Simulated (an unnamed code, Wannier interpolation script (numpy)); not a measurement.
# 1T MoSSe monolayer: spin Hall conductivity from Wannier functions, part 2 of 2

Wanted: a Wannier model of 1T MoSSe monolayer with spin–orbit coupling and its spin Hall conductivity.

unnamed code; PBE, plane waves, spinors with spin–orbit coupling; Wannier interpolation.

So far. Step 5 (Topological invariants): The Z₂ index is 0: no edge states are protected by time reversal. But these bands overlap the next ones in energy by 0.26 eV, so the system conducts: the index belongs to the lowest 36 bands, and no quantised response follows. Step 6 (The Wannier set): The run wrote the overlaps, projections and energies for the next step.

## (7) Sums over the zone

Level of this step: Wannier interpolation of PBE plane-wave DFT on spinors with spin-orbit coupling, PAW potentials; rigid bands, intrinsic parts (Wannier interpolation script (numpy)).

Now the model is summed over the zone. Several meshes show the convergence; the finer ones use the symmetry of the state to skip equivalent points.

A script picks the subspace from the projections, lowers the spread by a short descent, and takes spin and orbital operators from the orthonormalised projections. Pairs of states closer than 0.02 eV are damped in the spin and orbital sums (the key broadening serves the optics alone). Meshes are rounded to multiples of the Wannier mesh, and the results are averaged over the point group, which imposes its zeros and equalities. The tops of the windows are set anew from the energies on the Wannier mesh. The cell holds 16.1 Å along the normal, vacuum included. Logs give S/cm of that cell; tables and results give the sheet's conductance, and components with a current or field along the normal have no meaning.

Contents of berry.in:

```
seed = w
model = projections
fermi_energy = 1.81468
temperature = 100
threads = 4
electrons = 18
meshes = 60 60 1  125 125 1  190 190 1
reduce_mesh = true
outer_window = -13.31 13.18
frozen_window = -13.31 4.81
subspace_iterations = 15
spread_steps = 150
start = atomic
broadening = 0.05
plane = -0.5 -0.5 -0.0  1 0 0  0 1 0
plane_points = 61
node_window = 0.2
node_mesh = 14
bands_file = bands.tsv
path = 0 0 0  0.5 0 -0  0.33333333 0.33333333 -0  0 0 0
check_window = 1.5
```

Run with:

```sh
$ python berry.py berry.in
```

The program printed:

```text
Wannier interpolation of Berry-phase quantities

 bands 68, functions 28, k-points 25 (5 5 1), neighbours 8
 states in the outer window: 44 to 49; frozen: 22 to 24
 subspace: Omega_I = 35.7278 A^2 after 15 iterations; least singular value of the projections 1.79e-01; spread descent 150 steps; share on the trial orbitals 0.9739
 total spread 44.8233 A^2
   n      centre (A)                     spread (A^2)
   1   -0.0010   -0.0032    7.4917     4.1478
   2   -0.0014   -0.0033    7.4914     4.1508
   3    0.0000   -0.1095    8.1145     1.7530
   4   -0.0001   -0.1095    8.1144     1.7522
   5    0.0001   -0.0076    8.0892     1.3694
   6    0.0000   -0.0076    8.0892     1.3696
[...]
sums are averaged over 12 operations of the point group (6 with time reversal)
 Fermi level of the model for 18 electrons at 100 K: 1.9069 eV (+92 meV from the typed one)

 bands on the path within 1.5 eV of the Fermi level: miss against the run's own, r.m.s. 32.2 meV, largest 149 meV (590 levels)
 model ready after 4 s

 anomalous Hall conductivity at the Fermi level (S/cm)
   mesh            T = 0: yz          zx          xy    |  T: yz          zx          xy       seconds   points summed
   60   60    1          0.0         0.0         0.0  |         0.0         0.0         0.0       1.3      3600
  125  125    1          0.0         0.0         0.0  |         0.0         0.0         0.0       0.6      1625
  190  190    1          0.0         0.0         0.0  |         0.0         0.0         0.0       1.3      3500
 mesh 60 60 1: spin Hall z:xy x:yz y:zx      39.9      -0.4       6.8; orbital     -12.0     120.7     958.2; Nernst   0.000   0.000   0.000
 mesh 125 125 1: spin Hall z:xy x:yz y:zx      41.7      -0.4       8.2; orbital      89.7     121.5     902.3; Nernst   0.000   0.000   0.000
 mesh 190 190 1: spin Hall z:xy x:yz y:zx      47.7      -0.4       7.9; orbital      94.3     121.4     895.9; Nernst   0.000   0.000   0.000
 largest part removed by the averaging on the shifted mesh 60 60 1 (noise of model and mesh): ahc 19, shc 71, ohc 223

 at the Fermi level, T = 100 K: states below 18.000, density of states 1.246 /eV a cell
[...]
plasma energies xx yy zz (eV):    1.827    1.827    0.000
[...]
spin Hall conductivity ((hbar/e) S/cm); rows current, columns field
   x       -57.0        0.0        0.0
             0.0       57.0       -0.4
             0.0       -7.9        0.0
   y         0.0       57.0        0.4
            57.0        0.0        0.0
             7.9        0.0        0.0
   z         0.0       47.7        0.0
           -47.7        0.0        0.0
             0.0        0.0        0.0
 orbital (atom-centred) Hall conductivity ((hbar/e) S/cm); rows current, columns field
   x       178.1        0.0        0.0
             0.0     -178.1      121.4
             0.0     -895.9        0.0
   y         0.0     -178.1     -121.4
          -178.1        0.0        0.0
           895.9        0.0        0.0
   z         0.0       94.3        0.0
           -94.3        0.0        0.0
             0.0        0.0        0.0
 Berry curvature dipole D_ab:   0.0000   0.0056   0.0000  -0.0056   0.0000   0.0000   0.0000   0.0000   0.0000

[...]
curvature map on 61 x 61 points: largest |Omega| x y z (A^2)        3.9        4.1     3159.7

 touching points of neighbouring bands within 0.2 eV: 1 found (0 s; the search isn't exhaustive)
    k (fractional)              lower band  E-EF (eV)  Chern number
   0.0000   0.0000   0.0000       19       0.109 line or unresolved

 done after 9 s
```

The job ended after 9 s (4 threads of Intel Xeon Platinum 8488C (Sapphire Rapids), shared host; peak memory 0.13 GiB).

Counting electrons on the dense mesh moves the Fermi energy by +92 meV from the typed one; the mesh and smearing of the self-consistent run and the miss of the model all enter. All sums of the script use the moved value.

The model follows the run's bands within 1.5 eV of the Fermi energy to 32 meV r.m.s. and 149 meV at worst, inside the 50 and 400 meV that were set as limits.

Wannier model against the run's bands. The electronic bands at the labelled points (eV, zero at the Fermi level of the self-consistent run; # counts the bands kept):

| point | #11 | #12 | #13 | #14 | #15 | #16 | #17 | #18 |
| --- | --- | --- | --- | --- | --- | --- | --- | --- |
| Γ | -0.77 | -0.77 | -0.75 | -0.75 | 0.20 | 0.20 | 0.44 | 0.44 |
| 0.47 of the way | -1.54 | -1.51 | -1.28 | -1.27 | 0.40 | 0.41 | 0.93 | 0.94 |
| M | -1.98 | -1.98 | -1.26 | -1.26 | 1.07 | 1.07 | 1.49 | 1.50 |
| 0.47 of the way | -2.82 | -2.79 | -0.71 | -0.68 | 0.95 | 0.98 | 1.38 | 1.43 |
| K | -3.65 | -3.65 | 0.28 | 0.37 | 0.46 | 0.56 | 0.97 | 0.97 |
| 0.47 of the way | -2.24 | -2.16 | -0.75 | -0.69 | 0.04 | 0.15 | 1.27 | 1.32 |
| Γ | -0.77 | -0.77 | -0.75 | -0.75 | 0.20 | 0.20 | 0.44 | 0.44 |

The same for DFT:

```
point    #11    #12    #13    #14   #15   #16   #17   #18
    Γ  -0.77  -0.77  -0.75  -0.75  0.20  0.20  0.44  0.44
    M  -1.98  -1.98  -1.25  -1.25  1.13  1.13  1.64  1.64
    K  -3.73  -3.72   0.20   0.30  0.42  0.52  0.89  0.90
    Γ  -0.77  -0.77  -0.75  -0.75  0.20  0.20  0.44  0.44
```

On the meshes from coarse to fine the spin Hall component z:xy at 100 K reads 0.166, 0.173 and 0.198 (hbar/e) e²/h. The last step changes it by about 13 %, so the sum is not converged.

T = 100 K, mesh [190, 190, 1]. Spin Hall conductivity, z:xy against shift of the Fermi energy, zero at the neutral filling:

| shift of the Fermi energy (eV) | spin Hall conductivity, z:xy ((hbar/e) e²/h) |
| --- | --- |
| -1.50 | -0.415 |
| -1.35 | 0.112 |
| -1.20 | -0.099 |
| -1.05 | -0.287 |
| -0.95 | 0.06 |
| -0.80 | 0.173 |
| -0.65 | 0.193 |
| -0.50 | 0.173 |
| -0.35 | 0.17 |
| -0.20 | 0.208 |
| -0.05 | 0.35 |
| 0.00 | 0.198 |
| 0.05 | -0.292 |
| 0.20 | -0.014 |
| 0.35 | 0.324 |
| 0.50 | 0.767 |
| 0.65 | 0.48 |
| 0.80 | 0.867 |
| 0.95 | 1.18 |
| 1.05 | 0.287 |
| 1.20 | -0.023 |
| 1.35 | -0.036 |
| 1.50 | -0.013 |

Sign(Ω) log10(1 + |Ω|/Å²), Ω along z of the filled states over k along [1.0, 0.0, 0.0] and k along [0.0, 1.0, 0.0].

Ten even steps from '_' (-2.20) to '@' (2.20), each cell a mean:
```
==========----..::----========++++++++++++**@@##++++++++++++
++========----::::::----======++++++++++++++####++++++++++++
++++++======--::::::::----====++++++++++++++++========++++++
++++++++++====--::--------====++++++****++++**========++++++
********++++====--::--::--====++++********##%%++======**##**
%%######****++++==--::::----==++++****####%%@@@@##++++**%%@@
########********++==--------==++****########%%##**++++++++**
****####**********++++========++****##****######**++++++++++
++******##**####**++++++++++++++++****##**##******++++++++++
++++++++**********++++====++++++++++++********++++++++++++++
++++++++++++++++++++++======++++==++++++++++++++++++++++++++
==========================++==++++++++======================
==============----------==========++++====----------========
==========------::--::----==============----::::--::------==
==========--::::::----::----==++++++++====----::----::::----
--========--::..::::::::----==++********++==--------::::::::
__..--====::____..::::----====++****####**++====----::::::..
--::--++++++==..::--------====++++**##**##**++++====--------
======++++++++--====----======++++********##**++++==========
======++++++++================++++****########**++++++======
============::::==============++++++****######****++++++++==
============::__--============++++++++****##%%****++++++++++
```
Columns: k along [1.0, 0.0, 0.0] from -0.5 to 0.5; rows upwards: k along [0.0, 1.0, 0.0] from -0.5 to 0.5.

## (8) A changed input

The frozen window is ended under the Fermi energy on purpose, to show what it protects.

Contents of berry.in:

```
seed = w
model = projections
fermi_energy = 1.81468
temperature = 100
threads = 4
electrons = 18
meshes = 60 60 1  125 125 1
reduce_mesh = true
outer_window = -13.31 13.18
subspace_iterations = 15
spread_steps = 150
start = atomic
broadening = 0.05
frozen_window = -13.31 1.31
bands_file = bands.tsv
path = 0 0 0  0.5 0 -0  0.33333333 0.33333333 -0  0 0 0
check_window = 1.5
```

Run with:

```sh
$ python berry.py berry.in
```

The program printed:

```text
Wannier interpolation of Berry-phase quantities

 bands 68, functions 28, k-points 25 (5 5 1), neighbours 8
 states in the outer window: 44 to 49; frozen: 16 to 18
 subspace: Omega_I = 34.0847 A^2 after 15 iterations; least singular value of the projections 1.86e-01; spread descent 82 steps; share on the trial orbitals 0.9764
 total spread 43.0237 A^2
   n      centre (A)                     spread (A^2)
   1    0.0000   -0.0027    7.4793     4.2993
   2    0.0000   -0.0027    7.4793     4.2993
   3    0.0000   -0.0057    8.1131     1.8615
   4    0.0000   -0.0057    8.1131     1.8615
   5    0.0000   -0.0082    8.0717     1.2491
   6    0.0000   -0.0082    8.0717     1.2491
[...]
sums are averaged over 12 operations of the point group (6 with time reversal)
 Fermi level of the model for 18 electrons at 100 K: 1.9653 eV (+151 meV from the typed one)

 bands on the path within 1.5 eV of the Fermi level: miss against the run's own, r.m.s. 43.6 meV, largest 159 meV (594 levels)
 model ready after 2 s

 anomalous Hall conductivity at the Fermi level (S/cm)
   mesh            T = 0: yz          zx          xy    |  T: yz          zx          xy       seconds   points summed
   60   60    1          0.0         0.0         0.0  |         0.0         0.0         0.0       1.3      3600
  125  125    1          0.0         0.0         0.0  |         0.0         0.0         0.0       0.6      1625
 mesh 60 60 1: spin Hall z:xy x:yz y:zx      31.3      -0.9       4.5; orbital      45.5     138.9     934.6; Nernst   0.000   0.000   0.000
 mesh 125 125 1: spin Hall z:xy x:yz y:zx      56.5      -0.9       7.2; orbital      94.4     139.2     906.1; Nernst   0.000   0.000   0.000
 largest part removed by the averaging on the shifted mesh 60 60 1 (noise of model and mesh): ahc 15, shc 51, ohc 48

 at the Fermi level, T = 100 K: states below 18.005, density of states 1.458 /eV a cell
[...]
plasma energies xx yy zz (eV):    1.848    1.848    0.000
[...]
spin Hall conductivity ((hbar/e) S/cm); rows current, columns field
   x       -47.7        0.0        0.0
             0.0       47.7       -0.9
             0.0       -7.2        0.0
   y         0.0       47.7        0.9
            47.7        0.0        0.0
             7.2        0.0        0.0
   z         0.0       56.5        0.0
           -56.5        0.0        0.0
             0.0        0.0        0.0
 orbital (atom-centred) Hall conductivity ((hbar/e) S/cm); rows current, columns field
   x       193.6        0.0        0.0
             0.0     -193.6      139.2
             0.0     -906.1        0.0
   y         0.0     -193.6     -139.2
          -193.6        0.0        0.0
           906.1        0.0        0.0
   z         0.0       94.4        0.0
           -94.4        0.0        0.0
             0.0        0.0        0.0
 Berry curvature dipole D_ab:   0.0000   0.0025   0.0000  -0.0025   0.0000   0.0000   0.0000   0.0000   0.0000

[...]
done after 4 s
```

The job ended after 4.7 s (4 threads; peak memory 0.13 GiB).

Numbers from this step:

| Property | Result |
| --- | --- |
| gauge-invariant spread | 34.08 Å² |
| miss along the path near the Fermi energy, r.m.s. | 0.04359 eV |
| miss along the path near the Fermi energy, largest | 0.1591 eV |
| total spread | 43.02 Å² |

The miss along the path goes from 32 to 44 meV r.m.s. This model isn't held to the run's states at the Fermi energy, so its sums don't count.

## (9) Another try

One choice of the model is changed to see whether the results hang on it: a higher frozen window.

Changes to berry.in since step 8:

```diff
@@ -13,3 +13,3 @@
 broadening = 0.05
-frozen_window = -13.31 1.31
+frozen_window = -13.31 5.79
 bands_file = bands.tsv
```

Run with:

```sh
$ python berry.py berry.in
```

The program printed:

```text
Wannier interpolation of Berry-phase quantities

 bands 68, functions 28, k-points 25 (5 5 1), neighbours 8
 states in the outer window: 44 to 49; frozen: 26 to 26
 subspace: Omega_I = 36.6768 A^2 after 15 iterations; least singular value of the projections 1.63e-01; spread descent 150 steps; share on the trial orbitals 0.9689
 total spread 46.9327 A^2
   n      centre (A)                     spread (A^2)
   1   -0.0006    0.0008    7.4767     4.1535
   2   -0.0014    0.0004    7.4762     4.1587
   3    0.0003   -0.0941    8.0954     2.0403
   4   -0.0001   -0.0942    8.0953     2.0400
   5    0.0004   -0.0072    8.1076     1.4979
   6    0.0001   -0.0072    8.1076     1.4983
[...]
sums are averaged over 12 operations of the point group (6 with time reversal)
 Fermi level of the model for 18 electrons at 100 K: 1.9119 eV (+97 meV from the typed one)

 bands on the path within 1.5 eV of the Fermi level: miss against the run's own, r.m.s. 34.1 meV, largest 156 meV (591 levels)
 model ready after 3 s

 anomalous Hall conductivity at the Fermi level (S/cm)
   mesh            T = 0: yz          zx          xy    |  T: yz          zx          xy       seconds   points summed
   60   60    1          0.0         0.0         0.0  |         0.0         0.0         0.0       1.3      3600
  125  125    1          0.0         0.0         0.0  |         0.0         0.0         0.0       0.7      1625
 mesh 60 60 1: spin Hall z:xy x:yz y:zx      39.6      -0.4       5.6; orbital     -27.7     119.0     973.6; Nernst   0.000   0.000   0.000
 mesh 125 125 1: spin Hall z:xy x:yz y:zx      38.8      -0.6       6.9; orbital      66.3     119.8     917.2; Nernst   0.000   0.000   0.000
 largest part removed by the averaging on the shifted mesh 60 60 1 (noise of model and mesh): ahc 33, shc 62, ohc 143

 at the Fermi level, T = 100 K: states below 18.003, density of states 1.289 /eV a cell
[...]
plasma energies xx yy zz (eV):    1.872    1.872    0.000
[...]
spin Hall conductivity ((hbar/e) S/cm); rows current, columns field
   x       -41.1        0.0        0.0
             0.0       41.1       -0.6
             0.0       -6.9        0.0
   y         0.0       41.1        0.6
            41.1        0.0        0.0
             6.9        0.0        0.0
   z         0.0       38.8        0.0
           -38.8        0.0        0.0
             0.0        0.0        0.0
 orbital (atom-centred) Hall conductivity ((hbar/e) S/cm); rows current, columns field
   x       173.4        0.0        0.0
             0.0     -173.4      119.8
             0.0     -917.2        0.0
   y         0.0     -173.4     -119.8
          -173.4        0.0        0.0
           917.2        0.0        0.0
   z         0.0       66.3        0.0
           -66.3        0.0        0.0
             0.0        0.0        0.0
 Berry curvature dipole D_ab:   0.0000   0.0062   0.0000  -0.0062   0.0000   0.0000   0.0000   0.0000   0.0000

[...]
done after 5 s
```

It took 5.8 s on 4 threads; peak memory 0.13 GiB.

Read from the output:

```
gauge-invariant spread                             : 36.68 Å²
miss along the path near the Fermi energy, r.m.s.  : 0.03406 eV
miss along the path near the Fermi energy, largest : 0.1561 eV
total spread                                       : 46.93 Å²
```

On the same mesh the spin Hall value goes from 0.173 to 0.161 (hbar/e) e²/h, a change of 6.9 %, on a mesh that isn't converged, so noise and choice aren't told apart.

## (10) What came out

* spin Hall conductivity z:xy (spin:current,field) at 100 K: 0.198 (hbar/e) e²/h
* orbital Hall conductivity z:xy at 100 K, atom-centred L of all projected shells: 0.391 (hbar/e) e²/h
* Wannier functions: 28, miss along the path 32 meV r.m.s. near the Fermi energy
* direct gap above the lowest 36 bands: open
* Z₂ index of the sheet: 0

The spin Hall conductivity z:xy is 0.198 (hbar/e) e²/h. Within ±1.0 eV this spin Hall component is largest in size, about 1.6, with the Fermi energy shifted by 0.90 eV, and it changes sign in that range; away from zero shift the mesh wasn't checked. The Z₂ index is 0: no edge states are protected by time reversal. But these bands overlap the next ones in energy by 0.26 eV, so the system conducts: the index belongs to the lowest 36 bands, and no quantised response follows. In doubt: the spin Hall value (not converged in the mesh; on the coarsest mesh the averaging over the point group removed a part that isn't small against it). The curvature is concentrated in small spots (up to 3160 Å² on the map), which is why the sums need dense meshes. Only the intrinsic part is computed; wherever there are carriers, scattering adds side-jump and skew parts of either sign.

[Logs and program files are shortened in this print: banners, set-up blocks, solver, clock and traceback lines can be left out without a mark of their own.]

[Logs are printed without paths, hosts, clocks, repeated set-up lines and the standing remarks that a program may print on its own settings, such as how far it seeks lower states.]

[Hosts, paths, dates, database ids (printed as entryN), source tags and the programs' standing remarks are cut or masked in the printed files.]

[Where a cell is said to come from a database of computed structures, the database is the Materials Project.]

[Lattice constants of own cells that a recipe calls measured were typed without a cited source.]
